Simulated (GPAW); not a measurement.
# ZnNi3C (Pm-3m): the C K absorption edge, part 2 of 3

What does one-electron theory with a core hole give for the C K edge of ZnNi3C (Pm-3m)?

GPAW 26.7.0; X-ray absorption from dipole matrix elements to empty bands, plane-wave PAW LDA.

So far. Step 2 (Ground state of the crystal): The mesh shows no gap, so the system is treated as a metal and the core electron is put at the Fermi level (neutral cell). Step 3 (Spectrum without a core hole, C atom 5): Main maxima below 24 eV (height): 0.8 eV (1.36), 2.4 eV (1.02), 4.4 eV (2.19), 9.1 eV (1.53) and 17.3 eV (1.60). A K edge sees empty p states; the first features are C p mixed into the empty d states of the Ni neighbours, and the broad ones above probably into the cations' higher empty bands.

## 5. Spectrum with XCH, C atom 5

The holes are 6.5 Å apart. In GPAW the data set carries the hole's charge, so charge=0 means a charged cell and charge=-1 a neutral one. The excited electron is kept in the cell, where it fills the lowest empty states and screens the hole. After the field has converged, empty bands are computed with the density fixed and the dipole matrix elements are summed.

xas.py

```python
import numpy as np
from ase import Atoms
from ase.parallel import parprint, paropen
from gpaw import GPAW, PW, FermiDirac, Mixer, MixerDif, setup_paths
from gpaw.test import gen
setup_paths.insert(0, '.')
gen('C', name='fch1s', xcname='LDA', corehole=(1, 0, 1), write_xml=True)
from gpaw.mpi import world
world.barrier()

atoms = Atoms('Zn4Ni12C4',
    cell=[[3.766253, 3.766253, 3.766253],
     [-3.766253, 3.766253, -3.766253],
     [-3.766253, -3.766253, 3.766253]],
    scaled_positions=[[0, 0, 0],
     [0, 0.5, 0.5],
     [0.5, 0, 0.5],
     [0.5, 0.5, 0],
     [0.25, 0.75, 0],
     [0.25, 0.25, 0.5],
     [0.75, 0.75, 0.5],
     [0.75, 0.25, 0],
     [0.25, 0, 0.75],
     [0.25, 0.5, 0.25],
     [0.75, 0, 0.25],
     [0.75, 0.5, 0.75],
     [0.5, 0.25, 0.25],
     [0.5, 0.75, 0.75],
     [0, 0.25, 0.75],
     [0, 0.75, 0.25],
     [0.5, 0, 0],
     [0.5, 0.5, 0.5],
     [0, 0, 0.5],
     [0, 0.5, 0]],
    magmoms=[0.0, 0.0, 0.0, 0.0, 2.0, 2.0, 2.0, 2.0, 2.0, 2.0, 2.0, 2.0, 2.0, 2.0, 2.0, 2.0, 0.0, 0.0, 0.0, 0.0],
    pbc=True)
atoms.calc = calc = GPAW(legacy_gpaw=True, mode=PW(430), xc='LDA', setups={16: 'fch1s'},
    kpts={'size': (5, 5, 5), 'gamma': True}, occupations=FermiDirac(0.1),
    charge=-1, mixer=MixerDif(0.05, 8, 50), maxiter=150,
    convergence={'density': 0.0001}, txt='scf.txt')
energy = atoms.get_potential_energy() + calc.get_reference_energy()
ef = calc.get_fermi_level()
out = dict(energy=energy, fermi=ef, forces=atoms.get_forces().tolist(), magmoms=atoms.get_magnetic_moments().tolist())
parprint(f'all-electron energy {energy:.4f} eV, Fermi level {ef:.4f} eV')
ev = np.array([[calc.get_eigenvalues(k, s) for k in range(len(calc.get_ibz_k_points()))] for s in range(calc.get_number_of_spins())])
out['homo'], out['lumo'], out['counts'] = ev[ev < ef].max(), ev[ev > ef].min(), sorted(set((ev < ef).sum((0, 2)).tolist()))
out['filled'] = (ev[:, 0] < ef).sum(1).tolist()

from ase.units import Ha
from gpaw.xas import dipole_matrix_elements
nb = int(calc.get_number_of_electrons() / 2) + 190
top, nb = nb, nb + 8 + nb // 12
nscf = calc.fixed_density(kpts={'size': (6, 6, 6), 'gamma': True}, nbands=nb,
    convergence={'bands': top, 'eigenstates': 1e-5}, maxiter=60, txt='nscf.txt')
cell = atoms.cell.array
ops = [cell.T @ U.T @ np.linalg.inv(cell.T) for U in nscf.wfs.kd.symmetry.op_scc]
E = np.arange(-6, 34, 0.1)
fwhm = np.interp(E, [4, 25], [0.9, 3.5])
Y, X, zero, highest = 0, 0, 1e9, 1e9
for spin in range(nscf.get_number_of_spins()):
    wfs = nscf.wfs
    A = dipole_matrix_elements(wfs.setups[16])
    eps = np.zeros((wfs.kd.nibzkpts, nb))
    d = np.zeros((3, A.shape[1], wfs.kd.nibzkpts, nb), complex)
    for kpt in wfs.kpt_u:
        if kpt.s == spin and 16 in kpt.P_ani:
            eps[kpt.k] = kpt.eps_n * Ha
            d[:, :, kpt.k] = (kpt.weight * wfs.nspins / 2) ** 0.5 * np.inner(A, kpt.P_ani[16])
    world.sum(eps)
    world.sum(d)
    T = np.einsum('amkn,bmkn->abkn', d, d.conj()).real
    T = sum(np.einsum('ai,ijkn,bj->abkn', R, T, R) for R in ops) / len(ops)
    empty = eps > ef
    zero, highest = min(zero, eps[empty].min()), min(highest, eps[:, top - 1].min())
    lines = [(eps, T, empty)] if spin == 0 else lines + [(eps, T, empty)]
for eps, T, empty in lines:
    f = np.einsum('aakn->akn', T).reshape(3, -1)
    x = eps.ravel() - zero
    w = np.interp(x, E, fwhm) / 2.35482
    g = np.exp(-0.5 * ((E[:, None] - x) / w) ** 2) / (w * (2 * np.pi) ** 0.5)
    Y = Y + (f * empty.ravel()) @ g.T
    X = X + (f * ~empty.ravel()) @ g.T
out.update(E=E.round(2).tolist(), xas=Y.tolist(), xes=X.tolist(), zero=zero, valid=highest - zero, nk=len(eps), nb=nb)
for i in range(0, len(E), 10):
    parprint(f'{E[i]:7.2f}', *(f'{v:10.3e}' for v in Y[:, i]))
import json
with paropen('out.json', 'w') as f:
    json.dump(out, f)
```

On the command line:

```console
$ OMP_NUM_THREADS=1 mpirun -n 4 gpaw python xas.py
```

Numbers of over 12 decimals in the logs are rounded to 6 here.

Log:

```text
Input parameters:
  charge: -1
  convergence: {density: 0.0001}
  kpts: {gamma: True,
         size: (5, 5, 5)}
  maxiter: 150
  mixer: {backend: pulay,
          beta: 0.05,
          method: difference,
          nmaxold: 8,
          weight: 50}
  mode: {ecut: 430.0,
         name: pw}
  occupations: {fixmagmom: False,
                name: fermi-dirac,
                width: 0.1}
  setups: {16: fch1s}

Initialize ...

[... PAW data sets ...]

Reference energy: -694532.476405  # eV

Spin-polarized calculation.
Initial magnetic moment: 24.000000

[... convergence settings ...]
Symmetries present (total): 12
  [... symmetry matrices ...]

125 k-points: 5 x 5 x 5 Monkhorst-Pack grid
19 k-points in the irreducible part of the Brillouin zone
       k-points in crystal coordinates                weights
   0:     0.00000000    0.00000000    0.00000000          1/125
   1:     0.00000000    0.20000000    0.00000000          6/125
   2:     0.00000000    0.40000000   -0.20000000          6/125
   3:     0.00000000    0.40000000    0.00000000          6/125
   4:     0.00000000    0.40000000    0.40000000          6/125
   5:     0.20000000   -0.40000000   -0.40000000          2/125
   6:     0.20000000    0.00000000    0.00000000          6/125
   7:     0.20000000    0.20000000   -0.20000000          6/125
   8:     0.20000000    0.20000000    0.00000000         12/125
   9:     0.20000000    0.40000000   -0.20000000         12/125
          ...
  18:     0.40000000    0.40000000    0.40000000          6/125

Wave functions: Plane wave expansion
  Cutoff energy: 430.000 eV
  Number of coefficients (min, max): 4302, 4347
  Pulay-stress correction: 0.000000 eV/Ang^3 (de/decut=0.000000)
  Using FFTW library
  Wavefunction extrapolation:
    Improved wavefunction reuse through dual PAW basis

Occupation numbers: Fermi-Dirac:
  width: 0.1000  # eV

Eigensolver
   Davidson(niter=2)

Densities:
  Coarse grid: 32*32*32 grid
  Fine grid: 64*64*64 grid
  Total Charge: 0.000000

Density mixing:
  Method: difference
  Backend: pulay
  Linear mixing parameter: 0.05
  old densities: 8
  Width of damping distribution: 1.1
  Damping of long wavelength oscillations: 50

[... Hamiltonian set-up ...]
Number of atoms: 20
Number of atomic orbitals: 196
Number of bands in calculation: 173
Number of valence electrons: 257
Bands to converge: occupied

... initialized

Initializing position-dependent things.

Density initialized from atomic densities
Creating initial wave functions:
  173 bands from LCAO basis set

              Ni        Ni
               Ni Zn     Ni
          NiNiC    Ni   C
             Ni     Zn

       Ni   C Ni
        Zn     Ni Zn
          Ni  C

Atomic positions and initial magnetic moments

Positions:
   0 Zn     0.000000    0.000000    0.000000    ( 0.0000,  0.0000,  0.0000)
   1 Zn    -3.766253    0.000000    0.000000    ( 0.0000,  0.0000,  0.0000)
   2 Zn     0.000000    0.000000    3.766253    ( 0.0000,  0.0000,  0.0000)
   3 Zn     0.000000    3.766253    0.000000    ( 0.0000,  0.0000,  0.0000)
   4 Ni    -1.883126    3.766253   -1.883126    ( 0.0000,  0.0000,  2.0000)
   5 Ni    -1.883126    0.000000    1.883126    ( 0.0000,  0.0000,  2.0000)
   6 Ni    -1.883126    3.766253    1.883127    ( 0.0000,  0.0000,  2.0000)
[...]
17 C     -1.883126    1.883126    1.883126    ( 0.0000,  0.0000,  0.0000)
  18 C     -1.883126   -1.883126    1.883126    ( 0.0000,  0.0000,  0.0000)
  19 C     -1.883126    1.883126   -1.883126    ( 0.0000,  0.0000,  0.0000)

Unit cell:
           periodic     x           y           z      points  spacing
  1. axis:    yes    3.766253    3.766253    3.766253    32     0.1664
  2. axis:    yes   -3.766253    3.766253   -3.766253    32     0.1664
  3. axis:    yes   -3.766253   -3.766253    3.766253    32     0.1664

  Lengths:   6.523342   6.523342   6.523342
[...]
iter:  16  -172.151163c  -6.46  -4.19c   -0.2693
iter:  17  -172.151141c  -7.63c -4.30c   -0.2736

Converged after 17 iterations.

Dipole moment: (0.000000, 0.000000, 0.000000) |e|*Ang

Total magnetic moment: (0.000000, 0.000000, -0.273552)
Local magnetic moments:
   0 Zn ( 0.000000,  0.000000,  0.001261)
   1 Zn ( 0.000000,  0.000000,  0.001261)
   2 Zn ( 0.000000,  0.000000,  0.001261)
   3 Zn ( 0.000000,  0.000000,  0.001261)
   4 Ni ( 0.000000,  0.000000, -0.009181)
   5 Ni ( 0.000000,  0.000000, -0.003403)
   6 Ni ( 0.000000,  0.000000, -0.003403)
   7 Ni ( 0.000000,  0.000000, -0.009181)
   8 Ni ( 0.000000,  0.000000, -0.009181)
   9 Ni ( 0.000000,  0.000000, -0.003403)
  10 Ni ( 0.000000,  0.000000, -0.009181)
  11 Ni ( 0.000000,  0.000000, -0.003403)
  12 Ni ( 0.000000,  0.000000, -0.009181)
  13 Ni ( 0.000000,  0.000000, -0.009181)
  14 Ni ( 0.000000,  0.000000, -0.003403)
  15 Ni ( 0.000000,  0.000000, -0.003403)
  16 C  ( 0.000000,  0.000000, -0.220705)
  17 C  ( 0.000000,  0.000000,  0.002857)
  18 C  ( 0.000000,  0.000000,  0.002857)
  19 C  ( 0.000000,  0.000000,  0.002857)

Energy contributions relative to reference atoms: (reference = -694532.476405)

Kinetic:       +115.035697
Potential:      -87.116739
External:        +0.000000
XC:            -200.130408
Entropy (-ST):   -0.422387
Local:           +0.271502
SIC:             +0.000000
--------------------------
Free energy:   -172.362335
Extrapolated:  -172.151141

Spin contamination: 0.492588 electrons
Showing only first 2 kpts
                      Up                     Down
 Kpt  Band  Eigenvalues  Occupancy  Eigenvalues  Occupancy
  0   126      7.83728    0.82925      7.79843    0.87749
  0   127      7.83728    0.82925      7.79844    0.87748
  0   128      7.83728    0.82925      7.79844    0.87748
  0   129      7.86190    0.79154      7.84813    0.81334

  1   126      7.81743    0.85556      7.77088    0.90416
  1   127      7.84598    0.81658      7.82330    0.84815
  1   128      7.86296    0.78977      7.84930    0.81157
  1   129      8.24360    0.07707      8.20029    0.11408

Fermi level: 7.99532

No gap
No difference between direct/indirect transitions

Forces in eV/Ang:
  0 Zn   -0.00000    0.00000    0.00000
  1 Zn   -0.00000    0.00000    0.00000
  2 Zn    0.00000   -0.00000    0.00000
  3 Zn    0.00000    0.00000   -0.00000
  4 Ni    0.00000   -0.34676    0.00000
  5 Ni   -0.00000    0.00000    0.00000
  6 Ni    0.00000   -0.00000   -0.00000
[...]
17 C    -0.00000    0.00000    0.00000
 18 C     0.00000   -0.00000    0.00000
 19 C    -0.00000    0.00000   -0.00000
Scalar-relativistic atomic LDA calculation for C (Carbon, Z=6)
Core hole in 1s state (1s occupation: 1.0)
300 radial gridpoints.
|------------------------------------------------|
|------------------------------------------------|
[... the atom generator's iteration count ...]

Energy contributions:
-------------------------
Kinetic:      +26.191319
XC:            -3.250568
Potential:    -49.301465
-------------------------
Total:        -26.360713

state      eigenvalue         ekin         rmax
-----------------------------------------------
1s^1.0 :   -12.242791    17.075241        0.169
2s^2.0 :    -1.088966     2.357774        1.067
2p^2.0 :    -0.788324     2.200265        0.916
-----------------------------------------------
(units: Bohr and Hartree)

Generating PAW setup
Kinetic energy of the core from tauc = 17.083225
Cutoffs:
rc(s)=1.200
rc(p)=1.200
rc(d)=1.200
rc(vbar)=1.080
rc(comp)=1.200
rc(nct)=1.200

Kinetic energy of the core states: 17.075241
Charge: 1.0
Core electrons: 1.0
Valence electrons: 4.0
Pseudo-core charge: 0.009839
Shape function alpha=6.944
Pseudo-electron charge 3.948111
state    eigenvalue         norm
--------------------------------
2s(2) :    -1.088966     1.079442
*s    :    -0.088966
2p(2) :    -0.788324     0.889693
*p    :     0.211676
*d    :     0.000000
--------------------------------

Diagonalizing with gridspacing h=0.050

state   all-electron     PAW
-------------------------------
2s:      -1.088966    -1.089850
2p:      -0.788324    -0.789871
*d:                   -0.068511
*f:                   -0.014334
-------------------------------
all-electron energy -694704.6275 eV, Fermi level 7.9953 eV
  -6.00  2.832e-59  2.832e-59  2.832e-59
  -5.00  7.045e-43  7.045e-43  7.045e-43
  -4.00  1.956e-29  1.956e-29  1.956e-29
  -3.00  6.263e-19  6.263e-19  6.263e-19
  -2.00  2.511e-11  2.511e-11  2.511e-11
  -1.00  1.666e-06  1.666e-06  1.666e-06
  -0.00  3.665e-04  3.665e-04  3.665e-04
[...]
31.00  2.938e-04  2.938e-04  2.938e-04
  32.00  2.682e-04  2.682e-04  2.682e-04
  33.00  2.467e-04  2.467e-04  2.467e-04
```

It took 20 min on 4 MPI ranks of Arm Neoverse V2, shared host; peak memory 1.3 GiB; 81 min of CPU time.

The C K spectrum, C atom 5, excited-electron core hole (neutral cell) (energy from the lowest empty level; intensity scaled to a mean of 1 over the first 20 eV):

```csv
E (eV),intensity
-2.0,0.00
-1.0,0.00
0.0,0.73
1.0,1.36
2.0,1.13
3.0,1.90
4.0,1.54
5.0,0.71
6.0,0.80
7.0,0.98
8.0,1.30
9.0,1.39
10.0,0.49
11.0,0.28
12.0,0.42
13.0,0.59
14.0,0.79
15.0,1.19
16.0,1.52
17.0,1.36
18.0,0.86
19.0,0.54
20.0,0.53
21.0,0.57
22.0,0.57
23.0,0.56
24.0,0.56
25.0,0.53
26.0,0.49
27.0,0.46
28.0,0.47
29.0,0.53
30.0,0.59
31.0,0.58
32.0,0.53
```

Main maxima below 24 eV (height): 0.6 eV (1.67), 3.3 eV (2.02), 8.6 eV (1.55), 16.2 eV (1.53) and 21.4 eV (0.58). 

The total-energy difference is 279.70 eV.

## 6. Spectrum with FCH, C atom 5

The holes are 6.5 Å apart. In GPAW the data set carries the hole's charge, so charge=0 means a charged cell and charge=-1 a neutral one. The excited electron is left out and a uniform background balances the charge. After the field has converged, empty bands are computed with the density fixed and the dipole matrix elements are summed.

Changed against the first core-hole run: core hole to FCH.

Edit xas.py of step 5 so:

```diff
@@ -38,3 +38,3 @@
     kpts={'size': (5, 5, 5), 'gamma': True}, occupations=FermiDirac(0.1),
-    charge=-1, mixer=MixerDif(0.05, 8, 50), maxiter=150,
+    charge=0, mixer=MixerDif(0.05, 8, 50), maxiter=150,
     convergence={'density': 0.0001}, txt='scf.txt')
```

Log:

```text
Input parameters:
  convergence: {density: 0.0001}
  kpts: {gamma: True,
         size: (5, 5, 5)}
  maxiter: 150
  mixer: {backend: pulay,
          beta: 0.05,
          method: difference,
          nmaxold: 8,
          weight: 50}
  mode: {ecut: 430.0,
         name: pw}
  occupations: {fixmagmom: False,
                name: fermi-dirac,
                width: 0.1}
  setups: {16: fch1s}

Initialize ...

[...]
3. axis:    yes   -3.766253   -3.766253    3.766253    32     0.1664

  Lengths:   6.523342   6.523342   6.523342
  Angles:  109.471221 109.471221 109.471221

Effective grid spacing dv^(1/3) = 0.1868

iter:   1  -180.004472   +2.63       c   -0.4735
iter:   2  -180.043106   +1.14       c   -0.4735
iter:   3  -180.046414c  +0.11       c   -0.4735
iter:   4  -180.046832c  -0.88       c   -0.4735

all-electron energy -694712.5105 eV, Fermi level 7.8349 eV
[key lines of the parts left out:]
Converged after 21 iterations.
Dipole moment: (0.000000, 0.000000, 0.000000) |e|*Ang
Free energy:   -180.276317
Fermi level: 7.83486
```

Wall time 14 min (4 MPI ranks); peak memory 0.04 GiB.

The run was cut off at its time limit.

The time allowed ran out, so this step gives no result.

## 7. Reference energy of the cell

The cell and mesh change for the next run, so it gets a reference energy of its own.

scf.py

```python
import numpy as np
from ase import Atoms
from ase.parallel import parprint, paropen
from gpaw import GPAW, PW, FermiDirac, Mixer, MixerDif, setup_paths
from gpaw.test import gen
setup_paths.insert(0, '.')
gen('C', name='nch1s', xcname='LDA', corehole=(1, 0, 0), write_xml=True)
from gpaw.mpi import world
world.barrier()

atoms = Atoms('ZnNi3C',
    cell=[[3.766253, 0, 0],
     [0, 3.766253, 0],
     [0, 0, 3.766253]],
    scaled_positions=[[0, 0, 0],
     [0.5, 0, 0.5],
     [0.5, 0.5, 0],
     [0, 0.5, 0.5],
     [0.5, 0.5, 0.5]],
    magmoms=[0.0, 2.0, 2.0, 2.0, 0.0],
    pbc=True)
atoms.calc = calc = GPAW(legacy_gpaw=True, mode=PW(430), xc='LDA', setups={4: 'nch1s'},
    kpts={'size': (7, 7, 7), 'gamma': True}, occupations=FermiDirac(0.1),
    charge=0, mixer=MixerDif(0.05, 8, 50), maxiter=150,
    convergence={'density': 0.0001}, txt='scf.txt')
energy = atoms.get_potential_energy() + calc.get_reference_energy()
ef = calc.get_fermi_level()
out = dict(energy=energy, fermi=ef, forces=atoms.get_forces().tolist(), magmoms=atoms.get_magnetic_moments().tolist())
parprint(f'all-electron energy {energy:.4f} eV, Fermi level {ef:.4f} eV')
ev = np.array([[calc.get_eigenvalues(k, s) for k in range(len(calc.get_ibz_k_points()))] for s in range(calc.get_number_of_spins())])
out['homo'], out['lumo'], out['counts'] = ev[ev < ef].max(), ev[ev > ef].min(), sorted(set((ev < ef).sum((0, 2)).tolist()))
out['filled'] = (ev[:, 0] < ef).sum(1).tolist()
import json
with paropen('out.json', 'w') as f:
    json.dump(out, f)
```

On the command line:

```console
$ OMP_NUM_THREADS=1 mpirun -n 4 gpaw python scf.py
```

Log:

```text
Input parameters:
  convergence: {density: 0.0001}
  kpts: {gamma: True,
         size: (7, 7, 7)}
  maxiter: 150
  mixer: {backend: pulay,
          beta: 0.05,
          method: difference,
          nmaxold: 8,
          weight: 50}
  mode: {ecut: 430.0,
         name: pw}
  occupations: {fixmagmom: False,
                name: fermi-dirac,
                width: 0.1}
  setups: {4: nch1s}

Initialize ...

[...]
2s(2) :    -0.501207     1.045313
*s    :     0.498793
2p(2) :    -0.198967     0.954320
*p    :     0.801033
*d    :     0.000000
--------------------------------

Diagonalizing with gridspacing h=0.050

state   all-electron     PAW
-------------------------------
2s:      -0.501207    -0.501829
2p:      -0.198967    -0.199729
*d:                    0.045938
*f:                    0.074849
-------------------------------
all-electron energy -173746.0784 eV, Fermi level 7.9624 eV
[key lines of the parts left out:]
Converged after 18 iterations.
Dipole moment: (-0.000000, -0.000000, -0.000000) |e|*Ang
Free energy:    -37.647574
Fermi level: 7.96245
```

It took 14 s on 4 MPI ranks; peak memory 0.26 GiB; 56 s of CPU time.

[end of part 2 of 3]

[Banner, clock and machine lines of the logs are left out without a mark of their own.]

[Logs are printed without paths, hosts, clocks, repeated set-up lines and the standing remarks that a program may print on its own settings, such as how far it seeks lower states.]

[Hosts, paths, dates, database ids (printed as entryN), source tags and the programs' standing remarks are cut or masked in the printed files.]

[Lists of maxima count a maximum above −3 eV only where it reaches 4 % of the highest in the window and stands out from its surroundings by 2 % of it (1.5 % where it reaches 55 %); shoulders and weaker maxima are passed over, and of the rest the first, up to two pre-edge ones and the few strongest are named.]
